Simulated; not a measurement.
**1T-SrClBr monolayer in a perpendicular field**

The cell holds 3 atoms: 1 Br, 1 Sr and 1 Cl. Cell: a = 4.459 Å, b = 4.459 Å, c = 21.007 Å, α = 90.0°, β = 90.0°, γ = 120.0°. Vacuum lies along c.

```xyz
3
Lattice="4.4591 0.0000 0.0000 -2.2295 3.8617 0.0000 0.0000 0.0000 21.0069" Properties=species:S:1:pos:R:3
Br    2.2295    1.2872    9.0000
Sr    0.0000    0.0000   10.6334
Cl    0.0000    2.5744   12.0069
```

```
method                                     : plane-wave DFT, PBE-D3(BJ), built-in PAW (and 1 further level or step)
program                                    : unnamed code
settings of one run                        : cutoff 420 eV, 12×12×1 k-mesh, smearing width 0.02585 eV, 1 layers, stack 1T-SrClBr monolayer
cost                                       : 4 runs, 72 s in all on 2 threads of AMD EPYC 7R13 (Zen 3), shared host (the runs of this entry)
notes                                      : The program’s warnings: xc potential rough in thin density. Semilocal functionals give gaps that are too small, and excitons are not included. Spin-orbit coupling is left out.
gap without field                          : 5.37 eV
ionisation energy, upper face              : 7.46 eV
electron affinity, upper face              : 2.08 eV
step between the vacuum levels             : -0.393 eV
equivalent conductor thickness, atoms held : 3.81 Å
```

The induced dipole equals that of a perfect conductor 3.81 Å thick, while the outer atoms lie 3.01 Å apart; an out-of-plane ε follows only once a thickness t is chosen, by 1 − 1/ε = 3.81 Å / t. The two faces differ: the vacuum level above lies 0.39 eV lower than the one below.

[Logs are printed without paths, hosts, clocks, repeated set-up lines and the standing remarks that a program may print on its own settings, such as how far it seeks lower states.]

[Hosts, paths, dates, database ids (printed as entryN), source tags and the programs' standing remarks are cut or masked in the printed files.]

[Maps of the electrostatic potential energy from the program leave out the sawtooth potential of an applied field or a dipole correction, so their vacuum need not be flat; planar profiles and work functions include it.]
